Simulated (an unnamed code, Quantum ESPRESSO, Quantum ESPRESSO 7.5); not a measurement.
**H-GeGe-H chair, 1 layer in an electric field**

How does H-GeGe-H chair, 1 layer respond to a gate-like field without added charge?

Calculated with Quantum ESPRESSO 7.5; plane-wave DFT, PBE, GBRV ultrasoft pseudopotentials (geometry and cross-check by the unnamed code with PAW datasets; geometry under PBE).

**1. The structure**

The cell holds 4 atoms: 2 H and 2 Ge. Its edges and angles: a = 3.960 Å, b = 3.960 Å, c = 20.820 Å, α = 90.0°, β = 90.0°, γ = 120.0°. Vacuum lies along c.

This sheet is a model structure: its symmetry is held, and its stability is not tested here.

**2. Geometry from the unnamed code**

A relaxation in the unnamed code fixes the structure of this slab for the runs on it.

The input, input.yaml:

```yaml
crystal:
  lattice:
    - [3.96, 0.0, 0.0]
    - [-1.98, 3.429460599, 0.0]
    - [0.0, 0.0, 20.82]
  atoms:
    - { symbol: H, position: [0.6666666667, 0.3333333333, 0.4082612872] }
    - { symbol: Ge, position: [0.6666666667, 0.3333333333, 0.4807877041] }
    - { symbol: Ge, position: [0.3333333333, 0.6666666667, 0.5192122959] }
    - { symbol: H, position: [0.3333333333, 0.6666666667, 0.5917387128] }
kpoints:
  mp_grid: { grid: [12, 12, 1] }
hamiltonian:
  xc: pbe
scf:
  occupations: { method: fermi_dirac, width: 0.05 }
  convergence: { dr2_threshold: 1.0e-08 }
efield:
  axis: 3
  dipole_correction: true
  ramp_position: 0.97
  ramp_width: 0.04
relax:
  f_tol: 0.01
  cell: { fix: [c, alpha, beta] }
output:
  write_potential: true
  write_density: true
  volumetric_format: npy
```

Launch:

```console
> dft run input.yaml --threads 4 --pin off --max-ram 8192MiB --backend cpu --events-out ev --progress --plain --runs-dir out
```

Numbers of over 12 decimals in the logs are rounded to 6 here.

The log of the run:

```text
Warning: relax.cell: scf.convergence.dr2_threshold = 1e-8 eV is looser than the 4e-10 eV advised for a relaxation that steers and ends on the stress (1e-10 eV for each atom of the cell: 4). What an SCF threshold leaves in a stress goes as its square root, and in the free energy as the threshold itself, and one threshold admits the most on a small cell: [figures from the program's tests cut] Set scf.convergence.dr2_threshold to 4e-10 eV or tighter. The threshold is an SCF's pass mark: one that does not reach it within its budget of iterations ends unconverged, or closes short of it on a stop that the run arms, and scf.convergence.dr2_threshold's page says what that costs each kind of run
Engine: dft, aarch64-unknown-linux-gnu
Pseudopotentials: kind: paw
Pseudopotential: H, paw, valence charge 1, recommended cutoff 420 eV (normal), H.paw
Pseudopotential: Ge, paw, valence charge 14, recommended cutoff 420 eV (normal), Ge.paw
Functional definition: PBE
  parameter kappa = 0.804
  parameter beta = 0.066725
  exchange = pbe_x(kappa = kappa, mu = beta*pi^2/3)
  correlation = pbe_c(beta = beta)
Crystal: 4 atoms, lattice volume = 282.749 Å³
Basis set: ecut = 420 eV, 5577 PW (Γ), exchange–correlation on 54×54×288 points (8 copies of the dense FFT grid, shifted against one another)
Bands: 19, of which v1, the nominal top of the filled ones, is band 15 counted from 1 (14 counted from 0)
Symmetry: 6 space group operations
k-points: 19 of 144 (time reversal used)
Non-local potential: H, projectors of the file, l = 0: 2, l = 1: 1
Non-local potential: Ge, projectors of the file, l = 0: 2, l = 1: 2, l = 2: 3, l = 3: 1
PAW form: soft (Blöchl's): semilocal exchange-correlation on the pseudo side does not see the compensation charge
PAW one-centre angular grid: H, 110 points (default); XC on 64 Gauss nodes
PAW one-centre angular grid: Ge, 590 points (default); XC on 64 Gauss nodes
Initial density: superposition of atomic densities (neutral atoms: chi_scale 0, normalization atom), corrected by the library's trained network
Initial wavefunctions: pseudopotential atomic-orbital guess
Functional: x = pbe(κ = 0.804, μ = 0.219515), c = pbe(β = 0.066725)
SCF iter   1: F=—  HF=-8621.246534 eV  |F-HF|=—  |Δ(HF+E_count)|=         —  Δρ=7.44e-4  dr2=5.15e-3  ethr=1.77e-3  p=-0.000 e·Å  D=-3.74e-5 V/Å  ΔV_dip=0.00 eV  dr2_dipole=1.16e-8  V_vac-E_F(+/−)=4.15/4.15 eV  ⟨swp⟩=6.4  Hψ=1916  notcnv=0
efield: sawtooth ramp at fractional position 0.9700 (set: `efield.ramp_position`, or a place that a band, a saddle search or an elastic batch's reference lends), width 0.0400; the density the first Hamiltonian is built on has a dipole p = -0.000 e·Å; the dipole correction subtracts the counter field D = -3.74e-5 V/Å, which shifts the + side's vacuum level by +0.00 eV against the − side's; the planar-averaged density in the ramp window peaks in size at 9.1e-6 e/Å³
preconditioner: auto → Resta (q_TF=auto, 1.877 Å⁻¹)  ε∞=1.6  [insulator: Δε(μ)=1.456 eV  Ē_g=9.331 eV  σ=0.050 eV  W_gap=1.00  n_scr=30 (ndim 8)  ℏωp=7.0 eV  f_vac=0.745  D(μ)=0.00/eV (n_scr^D=0)  ε∞_Penn≈1.6  vacuum switching on, ρ_ref=6.3e-3 e/Å³]
SCF iter   2: F=—  HF=-8621.245371 eV  |F-HF|=—  |Δ(HF+E_count)|=   1.16e-3  Δρ=4.45e-4  dr2=1.08e-3  ethr=1.72e-5  p=0.000 e·Å  D=9.22e-6 V/Å  ΔV_dip=-0.00 eV  dr2_dipole=9.76e-9  V_vac-E_F(+/−)=3.97/3.97 eV  ⟨swp⟩=2.0  Hψ=871  notcnv=0
SCF iter   3: F=—  HF=-8621.246025 eV  |F-HF|=—  |Δ(HF+E_count)|=   6.54e-4  Δρ=1.48e-4  dr2=1.83e-4  ethr=3.61e-6  p=-0.000 e·Å  D=-3.19e-5 V/Å  ΔV_dip=0.00 eV  dr2_dipole=1.22e-8  V_vac-E_F(+/−)=3.89/3.89 eV  ⟨swp⟩=2.0  Hψ=686  notcnv=0
SCF iter   4: F=—  HF=-8621.246522 eV  |F-HF|=—  |Δ(HF+E_count)|=   4.97e-4  Δρ=6.63e-5  dr2=1.11e-5  ethr=6.11e-7  p=0.000 e·Å  D=1.87e-5 V/Å  ΔV_dip=-0.00 eV  dr2_dipole=1.12e-8  V_vac-E_F(+/−)=3.83/3.83 eV  ⟨swp⟩=2.0  Hψ=481  notcnv=0
SCF iter   5: F=—  HF=-8621.246501 eV  |F-HF|=—  |Δ(HF+E_count)|=   2.12e-5  Δρ=9.76e-6  dr2=8.39e-7  ethr=3.71e-8  p=-0.000 e·Å  D=-8.33e-5 V/Å  ΔV_dip=0.00 eV  dr2_dipole=1.33e-7  V_vac-E_F(+/−)=3.82/3.82 eV  ⟨swp⟩=2.0  Hψ=646  notcnv=0
SCF iter   6: F=—  HF=-8621.246524 eV  |F-HF|=—  |Δ(HF+E_count)|=   2.28e-5  Δρ=9.55e-6  dr2=1.56e-6  ethr=2.80e-9  p=0.000 e·Å  D=1.16e-4 V/Å  ΔV_dip=-0.00 eV  dr2_dipole=3.07e-7  V_vac-E_F(+/−)=3.82/3.82 eV  ⟨swp⟩=2.9  Hψ=689  notcnv=0
SCF iter   7: F=-8621.246524 eV  HF=-8621.246524 eV  |F-HF|=6.17e-9  |Δ(HF+E_count)|=   1.51e-7  Δρ=1.05e-6  dr2=2.07e-9  ethr=3.33e-11  p=-0.000 e·Å  D=-2.09e-6 V/Å  ΔV_dip=0.00 eV  dr2_dipole=6.74e-11  V_vac-E_F(+/−)=3.82/3.82 eV  ⟨swp⟩=7.0  Hψ=2347  notcnv=0
SCF 1 converged in 7 iterations: F = -8621.246524 eV  dr2 = 2.07e-9
  greatest PAW one-centre occupation: 0.998 electrons in one spin orbital (limit 2), on the Ge atom at site 1 (counted from 0), in its partial waves of l = 2
relax step   1: F+E_penalty+E_count = -8621.24652366 eV  Δ(F+E_penalty+E_count) = +0.000e0 eV  max|allowed force component| = 7.200e-1 eV/Å  Δτ_max = 0.0000 Å  P = +0.836 GPa  Ω = 282.749 Å³  fix = [c, alpha, beta]  reactions: c +1.006 GPa  (7 SCF iters, accepted)
Crystal: 4 atoms, lattice volume = 293.945 Å³
Basis set: ecut = 420 eV, 5781 PW (Γ), exchange–correlation on 54×54×288 points (8 copies of the dense FFT grid, shifted against one another)
Initial density: handed on by an earlier stage of this run
Initial wavefunctions: those handed on with the density
iter 1 solved again at ethr=4.27e-5 eV; its pass at ethr=3.10e-3 eV (dr2=1.28e-2 eV) is discarded
SCF iter   1: F=—  HF=-8621.303592 eV  |F-HF|=—  |Δ(HF+E_count)|=         —  Δρ=2.13e-3  dr2=1.29e-2  ethr=4.27e-5  p=0.000 e·Å  D=4.90e-6 V/Å  ΔV_dip=-0.00 eV  dr2_dipole=1.62e-10  V_vac-E_F(+/−)=4.10/4.10 eV  ⟨swp⟩=1.1  Hψ=2220  notcnv=0
efield: sawtooth ramp at fractional position 0.9700 (set: `efield.ramp_position`, or a place that a band, a saddle search or an elastic batch's reference lends), width 0.0400; the density the first Hamiltonian is built on has a dipole p = 0.000 e·Å; the dipole correction subtracts the counter field D = 4.90e-6 V/Å, which shifts the + side's vacuum level by -0.00 eV against the − side's; the planar-averaged density in the ramp window peaks in size at 3.5e-6 e/Å³
preconditioner: auto → Resta (q_TF=auto, 1.865 Å⁻¹)  ε∞=1.6  [insulator: Δε(μ)=1.106 eV  Ē_g=9.166 eV  σ=0.050 eV  W_gap=1.00  n_scr=30 (ndim 8)  ℏωp=6.8 eV  f_vac=0.751  D(μ)=0.00/eV (n_scr^D=0)  ε∞_Penn≈1.6  vacuum switching on, ρ_ref=6.1e-3 e/Å³]
[...]
relax step   3: F+E_penalty+E_count = -8621.30080456 eV  Δ(F+E_penalty+E_count) = -1.097e-3 eV  max|allowed force component| = 2.192e-1 eV/Å  Δτ_max = 0.0454 Å  P = -0.233 GPa  Ω = 301.249 Å³  energy of the carried Pulay correction = -2.112e-3 eV  fix = [c, alpha, beta]  reactions: c -0.238 GPa  (8 SCF iters, accepted)
[...]
relax step   4: F+E_penalty+E_count = -8621.30860031 eV  Δ(F+E_penalty+E_count) = -7.796e-3 eV  max|allowed force component| = 9.177e-3 eV/Å  Δτ_max = 0.0222 Å  P = -0.009 GPa  Ω = 298.828 Å³  energy of the carried Pulay correction = -1.843e-3 eV  fix = [c, alpha, beta]  reactions: c +0.000 GPa  (7 SCF iters, accepted)
Basis set: ecut = 420 eV, 5841 PW (Γ), exchange–correlation on 60×60×288 points (8 copies of the dense FFT grid, shifted against one another)
Initial wavefunctions: pseudopotential atomic-orbital guess (no wavefunctions were taken with the density)
iter 1 solved again at ethr=6.48e-7 eV; its pass at ethr=3.10e-3 eV (dr2=1.94e-4 eV) is discarded
SCF iter   1: F=—  HF=-8621.275696 eV  |F-HF|=—  |Δ(HF+E_count)|=         —  Δρ=6.36e-4  dr2=5.61e-5  ethr=6.48e-7  p=0.000 e·Å  D=4.75e-6 V/Å  ΔV_dip=-0.00 eV  dr2_dipole=4.65e-10  V_vac-E_F(+/−)=4.42/4.42 eV  ⟨swp⟩=2.6  Hψ=2725  notcnv=0
efield: sawtooth ramp at fractional position 0.9700 (set: `efield.ramp_position`, or a place that a band, a saddle search or an elastic batch's reference lends), width 0.0400; the density the first Hamiltonian is built on has a dipole p = 0.000 e·Å; the dipole correction subtracts the counter field D = 4.75e-6 V/Å, which shifts the + side's vacuum level by -0.00 eV against the − side's; the planar-averaged density in the ramp window peaks in size at 3.7e-7 e/Å³
preconditioner: auto → Resta (q_TF=auto, 1.860 Å⁻¹)  ε∞=1.6  [insulator: Δε(μ)=0.997 eV  Ē_g=9.049 eV  σ=0.050 eV  W_gap=1.00  n_scr=30 (ndim 8)  ℏωp=6.8 eV  f_vac=0.745  D(μ)=0.00/eV (n_scr^D=0)  ε∞_Penn≈1.6  vacuum switching on, ρ_ref=5.9e-3 e/Å³]
SCF iter   2: F=—  HF=-8621.297204 eV  |F-HF|=—  |Δ(HF+E_count)|=   2.15e-2  Δρ=3.19e-4  dr2=9.39e-6  ethr=1.87e-7  p=-0.000 e·Å  D=-3.15e-6 V/Å  ΔV_dip=0.00 eV  dr2_dipole=2.30e-10  V_vac-E_F(+/−)=4.43/4.43 eV  ⟨swp⟩=2.7  Hψ=548  notcnv=0
SCF iter   3: F=—  HF=-8621.306658 eV  |F-HF|=—  |Δ(HF+E_count)|=   9.45e-3  Δρ=1.48e-4  dr2=4.57e-6  ethr=3.13e-8  p=0.000 e·Å  D=2.84e-6 V/Å  ΔV_dip=-0.00 eV  dr2_dipole=1.47e-10  V_vac-E_F(+/−)=4.43/4.43 eV  ⟨swp⟩=3.0  Hψ=572  notcnv=0
SCF iter   4: F=—  HF=-8621.310693 eV  |F-HF|=—  |Δ(HF+E_count)|=   4.03e-3  Δρ=1.80e-5  dr2=3.90e-7  ethr=1.52e-8  p=-0.000 e·Å  D=-1.58e-5 V/Å  ΔV_dip=0.00 eV  dr2_dipole=5.40e-9  V_vac-E_F(+/−)=4.42/4.42 eV  ⟨swp⟩=3.9  Hψ=814  notcnv=0
SCF iter   5: F=—  HF=-8621.310785 eV  |F-HF|=—  |Δ(HF+E_count)|=   9.25e-5  Δρ=4.59e-6  dr2=5.09e-8  ethr=1.30e-9  p=0.000 e·Å  D=1.71e-5 V/Å  ΔV_dip=-0.00 eV  dr2_dipole=6.11e-9  V_vac-E_F(+/−)=4.42/4.42 eV  ⟨swp⟩=2.0  Hψ=683  notcnv=0
SCF iter   6: F=—  HF=-8621.310794 eV  |F-HF|=—  |Δ(HF+E_count)|=   9.23e-6  Δρ=1.39e-6  dr2=1.90e-8  ethr=3.33e-11  p=-0.000 e·Å  D=-1.24e-5 V/Å  ΔV_dip=0.00 eV  dr2_dipole=3.42e-9  V_vac-E_F(+/−)=4.42/4.42 eV  ⟨swp⟩=12.2  Hψ=2639  notcnv=0
SCF iter   7: F=-8621.310795 eV  HF=-8621.310795 eV  |F-HF|=1.45e-7  |Δ(HF+E_count)|=   7.39e-7  Δρ=5.07e-7  dr2=6.84e-10  ethr=3.33e-11  p=0.000 e·Å  D=1.06e-6 V/Å  ΔV_dip=-0.00 eV  dr2_dipole=1.69e-11  V_vac-E_F(+/−)=4.42/4.42 eV  ⟨swp⟩=9.9  Hψ=2226  notcnv=0
SCF 5 converged in 7 iterations: F = -8621.310795 eV  dr2 = 6.84e-10
relax step   5: F+E_penalty+E_count = -8621.31079527 eV  Δ(F+E_penalty+E_count) = -2.195e-3 eV  max|allowed force component| = 8.509e-3 eV/Å  Δτ_max = 0.0000 Å  P = -0.004 GPa  Ω = 298.828 Å³  fix = [c, alpha, beta]  reactions: c -0.001 GPa  stress off target by 6.45e-3 GPa on what of the cell is left free  SCF on the basis re-selected at this cell (its energy is not comparable with the rows above)  (7 SCF iters)
basis re-selected at this cell: Δ(F+E_penalty+E_count) = -2.195e-3 eV, ΔP = +0.005 GPa vs the last step (what re-selecting the basis moved, of the pressure what is left beyond the Pulay correction that the steps carried, after the strain that the cell walked since its last selection, with what the two solves' SCF thresholds leave and, on support functions, any second-order correction that the steps lacked; it is no measure of the basis error at this ecutwfc). The dense FFT grid was sized anew with the basis: this SCF ran on 30×30×144 points, the steps before it on 27×27×144, so part of this shift can come from that change (see relax.cell in the input reference). [rest of the remark cut]
WARN: The output density's exchange-correlation potential varies sharply where the density is thin. Do not read a vacuum level from v_tot or v_xc, or from such a field of the output density. On a cell that repeats whose density bears no net charge and no dipole along the vacuum's axis use v_es (v_loc + v_h of the components); under efield.dipole_correction with no amplitude use v_es + v_field, which holds any externa [...]
SCF converged after 7 iterations
Free energy (F): -8621.310795 eV
Harris-Foulkes:  -8621.310795 eV  (|F-HF|=1.45e-7)
Internal energy: -8621.310794 eV  (E = F + TS)
E sigma→0 (E₀):  -8621.310795 eV
Entropy (-TS):   -0.000001 eV (-0.000 meV/atom)
Fermi energy:    -2.356206 eV
Dipole field:    D = -0.000003 V/Å  (p = -0.000006 e·Å, saw-weighted, corrected)
Work function:   Φ+ = 4.4192 eV   Φ− = 4.4191 eV
Levels:          The Fermi level and band energies are counted from a zero that moves with the ramp; work functions are not
--- Per-component energies (eV) ---
  E_band       = -611.545917
  E_kinetic    = 248.007340
  E_local      = -20131.638820  (includes V_loc(G=0)·N_el)
  E_nonlocal   = 841.536904
  E_hartree    = 9605.570626
  E_xc         = -167.724430
  E_vxc        = -150.531597  (∫ρ·V_xc dr)
  E_paw        = -4042.362562  (= ΣΔE_a)
  E_vpaw       = -630.059623  (= ΣTr[D̂ρ^β])
  E_aug_tail   = -0.001825  (compensation charges beyond the density's cutoff)
  E_efield     = 0.000000  (sawtooth field / dipole correction)
  E_vefield    = 0.000022  (∫n·V_field dr)
  E_ewald      = 5025.301972
  E_smearing   = -0.000001  (= −TS)
  E_closure    = -0.000000  (closes the sum)
  Σ components = -8621.310795   (vs F -8621.310795, Δ=0.00e0)
--- Forces (eV/Å), atoms counted from 1 ---
  atom   1  H     -0.00000000     0.00000000    -0.00132567
  atom   2  Ge     0.00000000    -0.00000000     0.00850990
  atom   3  Ge     0.00000000     0.00000000    -0.00850715
  atom   4  H      0.00000000    -0.00000000     0.00132755
  max |Σ_I F_I| component: 4.62e-6 eV/Å
--- Stress (GPa, compression-positive) ---
       -0.006447       0.000000      -0.000000
        0.000000      -0.006447       0.000000
       -0.000000       0.000000      -0.000518
  P = ⅓ Tr σ = -0.0045 GPa (-0.045 kbar)
--- Band table (eV; the first three rows and the last of 19) ---
  k-point 0: bands = [... 11 lower, -9.0580, -5.3136, -2.8803, -2.8803, -1.8734, 0.9736, 1.2521, 1.2521]
  k-point 1: bands = [... 11 lower, -9.0650, -5.3188, -3.7609, -3.0335, -1.0590, 1.0336, 1.0672, 1.5179]
  k-point 2: bands = [... 11 lower, -9.1152, -5.3474, -4.8685, -3.3861, -0.4918, 1.1701, 1.2890, 2.0880]
  k-point 18: bands = [... 11 lower, -11.2506, -6.0504, -5.8817, -5.8817, 1.5006, 1.7040, 1.7040, 3.8616]
--- Relaxed structure (4 steps of the walk, 4 accepted, 1 SCFs on fresh bases) ---
  F+E_penalty+E_count = -8621.31079527 eV   max|allowed force component| = 8.509e-3 eV/Å   (the final SCF, on the basis selected at the relaxed cell)
  cell:  # Å, volume = 298.8277 Å³
    - [4.071034, 4.109098106419505e-18, 0]
    - [-2.035517, 3.525619, 0]
    - [0, 0, 20.82]
  atoms:
    - { symbol: H, position: [0.666667, 0.333333, 0.407810] }
    - { symbol: Ge, position: [0.666667, 0.333333, 0.482335] }
    - { symbol: Ge, position: [0.333333, 0.666667, 0.517665] }
    - { symbol: H, position: [0.333333, 0.666667, 0.592190] }
```

Run time: 14 s. Hardware: 4 threads of Arm Neoverse V1, shared host; peak memory 0.53 GiB.

Step by step:

```csv
step,energy less that of the first step (eV),largest force component (eV/Å),pressure (GPa),volume (Å³)
1,0.0000,0.7200,0.84,282.75
2,-0.0532,0.2114,0.36,293.94
3,-0.0543,0.2192,-0.23,301.25
4,-0.0621,0.0092,-0.01,298.83
5*,-0.0643,0.0085,0.00,298.83
```

Relaxation steps marked * repeat the geometry before them on a plane-wave basis chosen anew for their cell, so energy and pressure can jump there.

```csv
cell as run,before,after,change
a (Å),3.960,4.071,+2.8 %
b (Å),3.960,4.071,+2.8 %
```

The atoms that moved most (Å, along periodic axes as changes of fractional coordinates times the final cell, across vacuum about the mean position):

```csv
atom,dx,dy,dz,length
Ge3,0.000,0.000,-0.032,0.032
Ge2,0.000,0.000,0.032,0.032
H4,0.000,0.000,0.009,0.009
H1,0.000,0.000,-0.009,0.009
```

The relaxed structure:

```cif
data_structure
_symmetry_space_group_name_H-M 'P 1'
_symmetry_Int_Tables_number 1
_cell_length_a 4.0710
_cell_length_b 4.0710
_cell_length_c 20.8200
_cell_angle_alpha 90.000
_cell_angle_beta 90.000
_cell_angle_gamma 120.000
_cell_volume 298.83
loop_
_atom_site_label
_atom_site_type_symbol
_atom_site_fract_x
_atom_site_fract_y
_atom_site_fract_z
_atom_site_occupancy
H1 H 0.66667 0.33333 0.40781 1
Ge2 Ge 0.66667 0.33333 0.48233 1
Ge3 Ge 0.33333 0.66667 0.51767 1
H4 H 0.33333 0.66667 0.59219 1
```

Read from the output:

| Quantity | Value |
| --- | --- |
| free energy | -8621.3108 eV |
| Fermi energy | -2.356 eV |
| gap by band count | 1.007 eV |
| symmetry operations | 6 |
| dipole along the normal | -5.72e-6 e·Å |
| vacuum level at the upper face over a Fermi level inside the gap | 4.419 eV |
| vacuum level at the lower face over a Fermi level inside the gap | 4.419 eV |

(Continued in part 2 of 6.)

[Logs are printed without paths, hosts, clocks, repeated set-up lines and the standing remarks that a program may print on its own settings, such as how far it seeks lower states.]

[Hosts, paths, dates, database ids (printed as entryN), source tags and the programs' standing remarks are cut or masked in the printed files.]

[Maps of the electrostatic potential energy from the unnamed code leave out the sawtooth potential of an applied field or a dipole correction, so their vacuum need not be flat; planar profiles and work functions include it.]
